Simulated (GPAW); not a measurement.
# Geometry or basis: what sets the conductance of a Rh chain with two Na atoms in line

Aim: the conductance of a Rh chain with two Na atoms in line after relaxation, and whether geometry, basis or functional moves it most.

Method: GPAW LCAO, PAW setups; relaxation of the junction within the symmetry of its start, lead ends held, in the first sound run; inputs show where later runs differ, in GPAW 26.7.0.

## 1. Set-up

The cell holds 18 atoms: 16 Rh and 2 Na. Cell: a = 9.000 Å, b = 9.000 Å, c = 43.157 Å, α = 90.0°, β = 90.0°, γ = 90.0°. Regions: left lead, 8 atoms (8 Rh); channel, 2 atoms (2 Na); right lead, 8 atoms (8 Rh). Vacuum lies along a and b. The structure is stacked along c, and the current runs across the ab planes.

## 2. Relaxation

Transmission follows bond lengths closely, so the atoms between the held lead ends are relaxed first, within whatever symmetry the start has.

The input, run.py:

```python
import json
from ase import Atoms
from ase.constraints import FixAtoms
from ase.optimize import BFGS
from gpaw import GPAW, FermiDirac

device = Atoms(
    ['Rh', 'Rh', 'Rh', 'Rh', 'Rh', 'Rh', 'Rh', 'Rh', 'Na', 'Na', 'Rh', 'Rh', 'Rh', 'Rh', 'Rh', 'Rh', 'Rh', 'Rh'],
    positions=[
        [4.50000, 4.50000, 1.15000],
        [4.50000, 4.50000, 3.45000],
        [4.50000, 4.50000, 5.75000],
        [4.50000, 4.50000, 8.05000],
        [4.50000, 4.50000, 10.35000],
        [4.50000, 4.50000, 12.65000],
        [4.50000, 4.50000, 14.95000],
        [4.50000, 4.50000, 17.25000],
        [4.50000, 4.50000, 19.92850],
        [4.50000, 4.50000, 23.22850],
        [4.50000, 4.50000, 25.90700],
        [4.50000, 4.50000, 28.20700],
        [4.50000, 4.50000, 30.50700],
        [4.50000, 4.50000, 32.80700],
        [4.50000, 4.50000, 35.10700],
        [4.50000, 4.50000, 37.40700],
        [4.50000, 4.50000, 39.70700],
        [4.50000, 4.50000, 42.00700]],
    cell=[[9.0, 0.0, 0.0], [0.0, 9.0, 0.0], [0.0, 0.0, 43.157]],
    pbc=True)

device.set_constraint(FixAtoms([0, 1, 2, 3, 4, 5, 6, 11, 12, 13, 14, 15, 16, 17]))
device.calc = GPAW(mode='lcao', basis='dzp', xc='PBE', h=0.18,
                   kpts={'size': (1, 1, 2), 'gamma': True},
                   symmetry={'tolerance': 1e-3, 'extra_ids': [1, 1, 1, 1, 1, 1, 1, 0, 0, 0, 0, 1, 1, 1, 1, 1, 1, 1]},
                   occupations=FermiDirac(0.1), maxiter=250,
                   mixer=dict(beta=0.1, nmaxold=8, weight=100.0),
                   convergence=dict(density=0.0001), txt='relax.txt')
path = []
opt = BFGS(device, maxstep=0.15)
opt.attach(lambda: path.append((device.get_potential_energy(), device.positions.tolist(), device.get_forces().tolist())))
relaxed = bool(opt.run(fmax=0.05, steps=50))
json.dump(dict(relaxed=relaxed, path=path, positions=device.positions.tolist(), moments=device.get_magnetic_moments().tolist(),
               forces=device.get_forces(apply_constraint=False).tolist()), open('result.json', 'w'))
```

Launch:

```
$ OMP_NUM_THREADS=1 OPENBLAS_NUM_THREADS=1 python run.py
```

Log:

```text
Step          Energy          fmax
BFGS:    0      -55.115466        0.651363
BFGS:    1      -55.128705        0.524714
BFGS:    2      -55.153377        0.120123
BFGS:    3      -55.154067        0.108016
BFGS:    4      -55.154838        0.104677
BFGS:    5      -55.156711        0.073599
BFGS:    6      -55.157800        0.026341
```

Run time: 18 min. Hardware: 1 thread of Arm Neoverse V1, shared host; peak memory 2.3 GiB.

Relaxation path:

| step | energy less that of the first step (eV) | largest force (eV/Å) |
| --- | --- | --- |
| 1 | 0.0000 | 0.6514 |
| 2 | -0.0158 | 0.5247 |
| 3 | -0.0531 | 0.1201 |
| 4 | -0.0525 | 0.1080 |
| 5 | -0.0524 | 0.1047 |
| 6 | -0.0526 | 0.0736 |
| 7 | -0.0534 | 0.0263 |

The atoms that moved most (Å):

| atom | dx | dy | dz | length |
| --- | --- | --- | --- | --- |
| Na9 | 0.000 | 0.000 | 0.054 | 0.054 |
| Na10 | 0.000 | 0.000 | -0.054 | 0.054 |
| Rh11 | 0.000 | 0.000 | 0.035 | 0.035 |
| Rh8 | 0.000 | 0.000 | -0.035 | 0.035 |

The relaxation lowered the energy of the cell by 0.0535 eV (energies extrapolated to zero smearing; the optimiser's log prints free energies). The largest force left on a free atom is 0.026 eV/Å.

## 3. GPAW, dzp

Localised orbitals split the wire into layers that couple to their neighbours alone, which is what the Green's function method needs; double zeta with polarisation is the usual level for numbers.

This step: GPAW LCAO, PAW setups; Landauer transmission from Green's functions with principal layers (ASE), zero bias (GPAW 26.7.0).

The input, run.py:

```python
import json
import numpy as np
from ase import Atoms
from ase.transport.calculators import TransportCalculator
from gpaw import GPAW, FermiDirac
from gpaw.lcao.tools import get_lcao_hamiltonian
from scipy.linalg import eigh

# The junction with lead layers at both ends, along the third cell vector
device = Atoms(
    ['Rh', 'Rh', 'Rh', 'Rh', 'Rh', 'Rh', 'Rh', 'Rh', 'Na', 'Na', 'Rh', 'Rh', 'Rh', 'Rh', 'Rh', 'Rh', 'Rh', 'Rh'],
    positions=[
        [4.50000, 4.50000, 1.15000],
        [4.50000, 4.50000, 3.45000],
        [4.50000, 4.50000, 5.75000],
        [4.50000, 4.50000, 8.05000],
        [4.50000, 4.50000, 10.35000],
        [4.50000, 4.50000, 12.65000],
        [4.50000, 4.50000, 14.95000],
        [4.50000, 4.50000, 17.21489],
        [4.50000, 4.50000, 19.98230],
        [4.50000, 4.50000, 23.17470],
        [4.50000, 4.50000, 25.94211],
        [4.50000, 4.50000, 28.20700],
        [4.50000, 4.50000, 30.50700],
        [4.50000, 4.50000, 32.80700],
        [4.50000, 4.50000, 35.10700],
        [4.50000, 4.50000, 37.40700],
        [4.50000, 4.50000, 39.70700],
        [4.50000, 4.50000, 42.00700]],
    cell=[[9.0, 0.0, 0.0], [0.0, 9.0, 0.0], [0.0, 0.0, 43.157]],
    pbc=True)

# One principal layer of the lead: the first 5 atoms of the device
lead = Atoms(
    ['Rh', 'Rh', 'Rh', 'Rh', 'Rh'],
    positions=[
        [4.50000, 4.50000, 1.15000],
        [4.50000, 4.50000, 3.45000],
        [4.50000, 4.50000, 5.75000],
        [4.50000, 4.50000, 8.05000],
        [4.50000, 4.50000, 10.35000]],
    cell=[[9.0, 0.0, 0.0], [0.0, 9.0, 0.0], [0.0, 0.0, 11.5]],
    pbc=True)

settings = dict(mode='lcao', basis='dzp', xc='PBE', h=0.2,
                occupations=FermiDirac(0.1), maxiter=250,
                mixer=dict(beta=0.1, nmaxold=8, weight=100.0),
                convergence=dict(density=0.0001))
energies = np.arange(-2, 2 + 1e-9, 0.025)
eta = 0.0001
n1, n2 = 1, 1
# k and -k transmit alike, so half of the mesh across the current serves
mesh = [(i, j) for i in range(n1) for j in range(n2) if (i, j) <= (-i % n1, -j % n2)]
weights = np.array([1 if (i, j) == (-i % n1, -j % n2) else 2 for i, j in mesh]) / (n1 * n2)

# [... helper functions left out ...]
fermi_lead = ground_state(lead, (1, 1, 10), 'lead.txt')
fermi_device = ground_state(device, (1, 1, 2), 'device.txt')
# [... loop over the mesh left out, but for ...]
        # Shift the lead onto the potential of the device's first layer
        shift = ((H[:, 0, 0] - H0[:, 0, 0]) / S0[0, 0]).real.mean()
# [...]
kT = 8.617333e-5 * 300
bias = [0.1, 0.2, 0.5, 1.0, 1.5, 2.0]
# [... integrals and printing left out ...]
```

Log:

```text
basis functions: device 466, principal layer 135
Fermi level: lead -3.7264 eV, device -3.5012 eV; lead shifted by -0.0021 eV
largest coupling past the next layer 2.07e-04 eV, largest misfit of the first layer 0.122 eV
  E-E_F (eV)   T (one spin)  [channel counts left out]
    -2.000    2.3786e-04
    -1.975    2.5264e-04
    -1.950    2.6858e-04
    -1.925    2.8582e-04
    -1.900    3.0448e-04
    -1.875    3.2470e-04
    -1.850    3.4666e-04
    -1.825    3.7054e-04
    -1.800    3.9656e-04
    -1.775    4.2495e-04
    -1.750    4.5600e-04
    -1.725    4.9002e-04
    -1.700    5.2737e-04
    -1.675    5.6848e-04
    -1.650    6.1384e-04
    -1.625    6.6403e-04
[...]
1.825    7.3472e-01
     1.850    7.3525e-01
     1.875    7.3589e-01
     1.900    7.3664e-01
     1.925    7.3748e-01
     1.950    7.3843e-01
     1.975    7.3946e-01
     2.000    7.4058e-01
conductance at 300 K: 0.96192 G0 a cell; thermopower -3.37 uV/K
current from the zero-bias T(E) at 0.1 V: 7.4425 uA
current from the zero-bias T(E) at 0.2 V: 14.824 uA
current from the zero-bias T(E) at 0.5 V: 36.088 uA
current from the zero-bias T(E) at 1.0 V: 66.51 uA
current from the zero-bias T(E) at 1.5 V: 89.797 uA
current from the zero-bias T(E) at 2.0 V: 109.26 uA
```

Wall time 5.6 min (1 thread); peak memory 1.7 GiB.

This step gave:

| Quantity | Value |
| --- | --- |
| conductance | 0.9619 G₀ |
| largest coupling past the next principal layer | 2.07e-4 eV |
| largest misfit of the first principal layer | 0.1217 eV |
| shift that aligns the lead | -0.002113 eV |
| basis functions of the junction | 466 |
| basis functions of a principal layer | 135 |
| transmission at the Fermi level (one spin) | 0.9654 |

One spin. The transmission, zone mean by energy, zero at the Fermi level:

| energy (eV) | transmission, zone mean |
| --- | --- |
| -2.000 | 2.4e-4 |
| -1.900 | 3.0e-4 |
| -1.800 | 4.0e-4 |
| -1.700 | 5.3e-4 |
| -1.600 | 7.2e-4 |
| -1.500 | 0.00102 |
| -1.400 | 0.00150 |
| -1.300 | 0.00238 |
| -1.200 | 0.00425 |
| -1.100 | 0.00986 |
| -1.000 | 0.0680 |
| -0.975 | 0.301 |
| -0.900 | 0.138 |
| -0.800 | 0.160 |
| -0.700 | 0.215 |
| -0.600 | 0.308 |
| -0.500 | 0.437 |
| -0.400 | 0.577 |
| -0.300 | 0.706 |
| -0.200 | 0.817 |
| -0.100 | 0.905 |
| 0.000 | 0.965 |
| 0.100 | 0.994 |
| 0.150 | 0.998 |
| 0.200 | 0.996 |
| 0.300 | 0.982 |
| 0.400 | 0.960 |
| 0.500 | 0.938 |
| 0.600 | 0.914 |
| 0.700 | 0.889 |
| 0.800 | 0.861 |
| 0.900 | 0.834 |
| 1.000 | 0.812 |
| 1.100 | 0.791 |
| 1.200 | 0.773 |
| 1.300 | 0.759 |
| 1.400 | 0.750 |
| 1.500 | 0.740 |
| 1.600 | 0.736 |
| 1.700 | 0.734 |
| 1.800 | 0.734 |
| 1.900 | 0.737 |
| 2.000 | 0.741 |

Not self-consistent under bias; the bias window is split evenly. The current through one cell, from the zero-bias transmission by bias:

| bias (V) | current through one cell, from the zero-bias transmission (μA) |
| --- | --- |
| 0.100 | 7.44 |
| 0.200 | 14.8 |
| 0.500 | 36.1 |
| 1.000 | 66.5 |
| 1.500 | 89.8 |
| 2.000 | 109 |

Table of transmission of the three most open eigenchannels by energy, zero at the Fermi level:

| energy (eV) | channel 1 | channel 2 | channel 3 |
| --- | --- | --- | --- |
| -2.000 | 2.2e-4 | 7.2e-6 | 7.2e-6 |
| -1.900 | 2.9e-4 | 7.1e-6 | 7.1e-6 |
| -1.800 | 3.8e-4 | 7.1e-6 | 7.1e-6 |
| -1.700 | 5.1e-4 | 7.0e-6 | 7.0e-6 |
| -1.600 | 7.0e-4 | 6.9e-6 | 6.9e-6 |
| -1.500 | 0.00100 | 6.8e-6 | 6.8e-6 |
| -1.400 | 0.00149 | 6.7e-6 | 6.7e-6 |
| -1.300 | 0.00236 | 6.5e-6 | 6.5e-6 |
| -1.200 | 0.00423 | 6.2e-6 | 6.2e-6 |
| -1.100 | 0.00984 | 5.9e-6 | 5.9e-6 |
| -1.000 | 0.0680 | 5.5e-6 | 5.5e-6 |
| -0.900 | 0.138 | 3.0e-4 | 5.0e-6 |
| -0.800 | 0.160 | 3.3e-5 | 4.4e-6 |
| -0.700 | 0.215 | 1.0e-5 | 3.7e-6 |
| -0.600 | 0.308 | 4.3e-6 | 3.0e-6 |
| -0.500 | 0.437 | 2.1e-6 | 2.1e-6 |
| -0.400 | 0.577 | 1.2e-6 | 1.2e-6 |
| -0.300 | 0.706 | 3.4e-7 | 3.4e-7 |
| -0.200 | 0.817 | 7.9e-9 | 7.9e-9 |
| -0.100 | 0.905 | 8.9e-7 | 8.9e-7 |
| 0.000 | 0.965 | 3.7e-6 | 3.7e-6 |
| 0.100 | 0.994 | 8.7e-6 | 8.7e-6 |
| 0.200 | 0.996 | 1.6e-5 | 1.6e-5 |
| 0.300 | 0.982 | 2.6e-5 | 2.6e-5 |
| 0.400 | 0.960 | 3.7e-5 | 3.7e-5 |
| 0.500 | 0.937 | 5.2e-5 | 5.2e-5 |
| 0.600 | 0.914 | 6.8e-5 | 6.8e-5 |
| 0.700 | 0.889 | 8.5e-5 | 8.5e-5 |
| 0.800 | 0.861 | 9.7e-5 | 9.7e-5 |
| 0.900 | 0.834 | 9.4e-5 | 9.4e-5 |
| 1.000 | 0.812 | 6.0e-5 | 6.0e-5 |
| 1.100 | 0.791 | 1.3e-6 | 5.8e-12 |
| 1.200 | 0.773 | 1.3e-6 | 5.8e-12 |
| 1.300 | 0.759 | 1.3e-6 | 5.8e-12 |
| 1.400 | 0.750 | 1.3e-6 | 5.8e-12 |
| 1.500 | 0.740 | 1.3e-6 | 5.8e-12 |
| 1.600 | 0.736 | 1.3e-6 | 5.8e-12 |
| 1.700 | 0.734 | 1.3e-6 | 5.8e-12 |
| 1.800 | 0.734 | 1.2e-6 | 5.7e-12 |
| 1.900 | 0.737 | 1.2e-6 | 5.7e-12 |
| 2.000 | 0.741 | 1.2e-6 | 5.7e-12 |

Couplings past the next layer reach 2.1e-4 eV, small enough to drop; the matrix elements of the cell's first layer differ from the bulk lead's by up to 0.12 eV. That layer keeps its own values in the calculation, and only beyond it is the lead taken as perfect. The Fermi levels of lead and junction count from different zeros of potential, one for each periodic cell; with both set to zero, the small remaining shift is what aligns them. By hand: G = 0.9619 × 77.48 μS = 74.5 μS, a resistance of 13.4 kΩ; at 0.1 V a linear junction would pass 7.45 μA, and the integral over the bias window gives 7.44 μA.

## 4. GPAW, szp: basis = "szp(dzp)"

One radial function a shell plus polarisation makes the matrices smaller; the question is what that costs.

run.py, as its differences from that of step 3:

```diff
@@ -45,3 +45,3 @@
 
-settings = dict(mode='lcao', basis='dzp', xc='PBE', h=0.2,
+settings = dict(mode='lcao', basis='szp(dzp)', xc='PBE', h=0.2,
                 occupations=FermiDirac(0.1), maxiter=250,
```

Log:

```text
basis functions: device 260, principal layer 75
Fermi level: lead -3.6290 eV, device -3.4212 eV; lead shifted by -0.0015 eV
largest coupling past the next layer 2.08e-04 eV, largest misfit of the first layer 0.125 eV
  E-E_F (eV)   T (one spin)  [channel counts left out]
    -2.000    1.3715e-04
    -1.975    1.4612e-04
    -1.950    1.5594e-04
    -1.925    1.6669e-04
    -1.900    1.7848e-04
    -1.875    1.9143e-04
    -1.850    2.0568e-04
    -1.825    2.2140e-04
    -1.800    2.3875e-04
    -1.775    2.5797e-04
    -1.750    2.7928e-04
    -1.725    3.0298e-04
    -1.700    3.2940e-04
    -1.675    3.5892e-04
    -1.650    3.9200e-04
    -1.625    4.2918e-04
[...]
1.825    7.5705e-01
     1.850    7.5815e-01
     1.875    7.5934e-01
     1.900    7.6062e-01
     1.925    7.6197e-01
     1.950    7.6340e-01
     1.975    7.6489e-01
     2.000    7.6644e-01
conductance at 300 K: 0.96568 G0 a cell; thermopower -3.228 uV/K
current from the zero-bias T(E) at 0.1 V: 7.4717 uA
current from the zero-bias T(E) at 0.2 V: 14.881 uA
current from the zero-bias T(E) at 0.5 V: 36.196 uA
current from the zero-bias T(E) at 1.0 V: 66.622 uA
current from the zero-bias T(E) at 1.5 V: 89.985 uA
current from the zero-bias T(E) at 2.0 V: 109.58 uA
```

The job ended after 2.8 min (1 thread; peak memory 1.6 GiB).

Numbers from this step:

* conductance: 0.9657 G₀
* largest coupling past the next principal layer: 2.08e-4 eV
* largest misfit of the first principal layer: 0.1251 eV
* shift that aligns the lead: -0.001500 eV
* basis functions of the junction: 260
* basis functions of a principal layer: 75
* transmission at the Fermi level (one spin): 0.9695

One spin. Transmission, zone mean against energy, zero at the Fermi level:

| energy (eV) | transmission, zone mean |
| --- | --- |
| -2.000 | 1.4e-4 |
| -1.900 | 1.8e-4 |
| -1.800 | 2.4e-4 |
| -1.700 | 3.3e-4 |
| -1.600 | 4.7e-4 |
| -1.500 | 7.0e-4 |
| -1.400 | 0.00112 |
| -1.300 | 0.00193 |
| -1.200 | 0.00383 |
| -1.100 | 0.0104 |
| -1.000 | 0.0955 |
| -0.975 | 0.484 |
| -0.900 | 0.146 |
| -0.800 | 0.171 |
| -0.700 | 0.220 |
| -0.600 | 0.308 |
| -0.500 | 0.433 |
| -0.400 | 0.573 |
| -0.300 | 0.705 |
| -0.200 | 0.820 |
| -0.100 | 0.911 |
| 0.000 | 0.969 |
| 0.100 | 0.996 |
| 0.150 | 0.998 |
| 0.200 | 0.996 |
| 0.300 | 0.983 |
| 0.400 | 0.963 |
| 0.500 | 0.942 |
| 0.600 | 0.918 |
| 0.700 | 0.890 |
| 0.800 | 0.859 |
| 0.900 | 0.833 |
| 1.000 | 0.811 |
| 1.100 | 0.792 |
| 1.200 | 0.777 |
| 1.300 | 0.766 |
| 1.400 | 0.758 |
| 1.500 | 0.754 |
| 1.600 | 0.752 |
| 1.700 | 0.753 |
| 1.800 | 0.756 |
| 1.900 | 0.761 |
| 2.000 | 0.766 |

Not self-consistent under bias; the bias window is split evenly. The current through one cell, from the zero-bias transmission by bias:

| bias (V) | current through one cell, from the zero-bias transmission (μA) |
| --- | --- |
| 0.100 | 7.47 |
| 0.200 | 14.9 |
| 0.500 | 36.2 |
| 1.000 | 66.6 |
| 1.500 | 90.0 |
| 2.000 | 110 |

Transmission of the three most open eigenchannels against energy, zero at the Fermi level:

| energy (eV) | channel 1 | channel 2 | channel 3 |
| --- | --- | --- | --- |
| -2.000 | 1.3e-4 | 2.8e-6 | 2.8e-6 |
| -1.900 | 1.7e-4 | 2.4e-6 | 2.4e-6 |
| -1.800 | 2.3e-4 | 1.9e-6 | 1.9e-6 |
| -1.700 | 3.3e-4 | 1.6e-6 | 1.6e-6 |
| -1.600 | 4.7e-4 | 1.2e-6 | 1.2e-6 |
| -1.500 | 7.0e-4 | 8.6e-7 | 8.6e-7 |
| -1.400 | 0.00111 | 5.6e-7 | 5.6e-7 |
| -1.300 | 0.00192 | 4.0e-7 | 3.0e-7 |
| -1.200 | 0.00383 | 3.9e-7 | 1.0e-7 |
| -1.100 | 0.0104 | 3.8e-7 | 4.6e-9 |
| -1.000 | 0.0955 | 4.3e-7 | 4.8e-8 |
| -0.900 | 0.145 | 5.3e-4 | 3.0e-7 |
| -0.800 | 0.170 | 4.2e-4 | 8.6e-7 |
| -0.700 | 0.219 | 3.7e-4 | 1.9e-6 |
| -0.600 | 0.308 | 3.5e-4 | 3.8e-6 |
| -0.500 | 0.433 | 3.3e-4 | 7.0e-6 |
| -0.400 | 0.573 | 3.3e-4 | 1.2e-5 |
| -0.300 | 0.705 | 3.4e-4 | 2.1e-5 |
| -0.200 | 0.820 | 3.6e-4 | 3.3e-5 |
| -0.100 | 0.910 | 3.8e-4 | 4.9e-5 |
| 0.000 | 0.969 | 4.1e-4 | 6.7e-5 |
| 0.100 | 0.995 | 4.1e-4 | 8.5e-5 |
| 0.200 | 0.996 | 3.7e-4 | 1.0e-4 |
| 0.300 | 0.982 | 2.9e-4 | 1.2e-4 |
| 0.400 | 0.963 | 1.9e-4 | 1.3e-4 |
| 0.500 | 0.941 | 1.5e-4 | 1.5e-4 |
| 0.600 | 0.917 | 1.7e-4 | 1.7e-4 |
| 0.700 | 0.890 | 1.8e-4 | 1.8e-4 |
| 0.800 | 0.859 | 1.8e-4 | 1.8e-4 |
| 0.900 | 0.833 | 1.6e-4 | 1.6e-4 |
| 1.000 | 0.811 | 8.1e-5 | 8.1e-5 |
| 1.100 | 0.792 | 4.1e-7 | 1.8e-12 |
| 1.200 | 0.777 | 4.2e-7 | 0 |
| 1.300 | 0.766 | 4.2e-7 | 0 |
| 1.400 | 0.758 | 4.3e-7 | 0 |
| 1.500 | 0.754 | 4.3e-7 | 0 |
| 1.600 | 0.752 | 4.4e-7 | 0 |
| 1.700 | 0.753 | 4.5e-7 | 0 |
| 1.800 | 0.756 | 4.5e-7 | 0 |
| 1.900 | 0.761 | 4.6e-7 | 0 |
| 2.000 | 0.766 | 4.7e-7 | 0 |

The conductance, 0.966 G₀, lies 0.4 % above that of the dzp run.

## 5. GPAW, sz: basis = "sz(dzp)"

One function for each valence shell of the setup, as for a first survey of a large system.

run.py, as its differences from that of step 4:

```diff
@@ -45,3 +45,3 @@
 
-settings = dict(mode='lcao', basis='szp(dzp)', xc='PBE', h=0.2,
+settings = dict(mode='lcao', basis='sz(dzp)', xc='PBE', h=0.2,
                 occupations=FermiDirac(0.1), maxiter=250,
```

Log:

```text
basis functions: device 206, principal layer 60
Fermi level: lead -3.6415 eV, device -3.4243 eV; lead shifted by -0.0033 eV
largest coupling past the next layer 2.07e-04 eV, largest misfit of the first layer 0.100 eV
  E-E_F (eV)   T (one spin)  channels
    -2.000    3.2469e-04    1.0000
    -1.975    3.4001e-04    1.0000
    -1.950    3.5677e-04    3.0000
[...]
1.975    8.3293e-01    1.0000
     2.000    8.3513e-01    1.0000
conductance at 300 K: 0.9703 G0 a cell; thermopower -2.748 uV/K
current from the zero-bias T(E) at 0.1 V: 7.5086 uA
current from the zero-bias T(E) at 0.2 V: 14.963 uA
current from the zero-bias T(E) at 0.5 V: 36.505 uA
current from the zero-bias T(E) at 1.0 V: 67.636 uA
current from the zero-bias T(E) at 1.5 V: 91.542 uA
current from the zero-bias T(E) at 2.0 V: 110.94 uA
```

It took 2.1 min on 1 thread; peak memory 1.5 GiB.

Numbers from this step:

- conductance: 0.9703 G₀
- largest coupling past the next principal layer: 2.07e-4 eV
- largest misfit of the first principal layer: 0.09958 eV
- shift that aligns the lead: -0.003337 eV
- basis functions of the junction: 206
- basis functions of a principal layer: 60
- transmission at the Fermi level (one spin): 0.9736
- open channels of the lead at the Fermi level (one spin): 4

The conductance, 0.970 G₀, lies 0.9 % above that of the dzp run.

## 6. RPBE in the dzp basis: xc = "RPBE"

Back in the dzp basis, the functional changes from PBE to RPBE, to set the spread between functionals beside that between bases.

run.py, as its differences from that of step 5:

```diff
@@ -45,3 +45,3 @@
 
-settings = dict(mode='lcao', basis='sz(dzp)', xc='PBE', h=0.2,
+settings = dict(mode='lcao', basis='dzp', xc='RPBE', h=0.2,
                 occupations=FermiDirac(0.1), maxiter=250,
```

Log:

```text
basis functions: device 466, principal layer 135
Fermi level: lead -3.6037 eV, device -3.3834 eV; lead shifted by -0.0020 eV
largest coupling past the next layer 2.03e-04 eV, largest misfit of the first layer 0.121 eV
  E-E_F (eV)   T (one spin)  [channel counts left out]
    -2.000    2.1830e-04
    -1.975    2.3153e-04
    -1.950    2.4579e-04
[...]
1.975    7.2215e-01
     2.000    7.2362e-01
conductance at 300 K: 0.9684 G0 a cell; thermopower -3.017 uV/K
current from the zero-bias T(E) at 0.1 V: 7.4935 uA
current from the zero-bias T(E) at 0.2 V: 14.929 uA
current from the zero-bias T(E) at 0.5 V: 36.349 uA
current from the zero-bias T(E) at 1.0 V: 66.793 uA
current from the zero-bias T(E) at 1.5 V: 89.713 uA
current from the zero-bias T(E) at 2.0 V: 108.88 uA
```

It took 5.2 min on 1 thread; peak memory 1.7 GiB.

This step gave:

```
conductance                                    : 0.9684 G₀
largest coupling past the next principal layer : 2.03e-4 eV
largest misfit of the first principal layer    : 0.1209 eV
shift that aligns the lead                     : -0.001980 eV
basis functions of the junction                : 466
basis functions of a principal layer           : 135
transmission at the Fermi level (one spin)     : 0.9712
```

The conductance, 0.968 G₀, lies 0.7 % above that of the dzp run.

[end of part 1 of 2]

[Logs are printed without paths, hosts, clocks, repeated set-up lines and the standing remarks that a program may print on its own settings, such as how far it seeks lower states.]

[Hosts, paths, dates, database ids (printed as entryN), source tags and the programs' standing remarks are cut or masked in the printed files.]
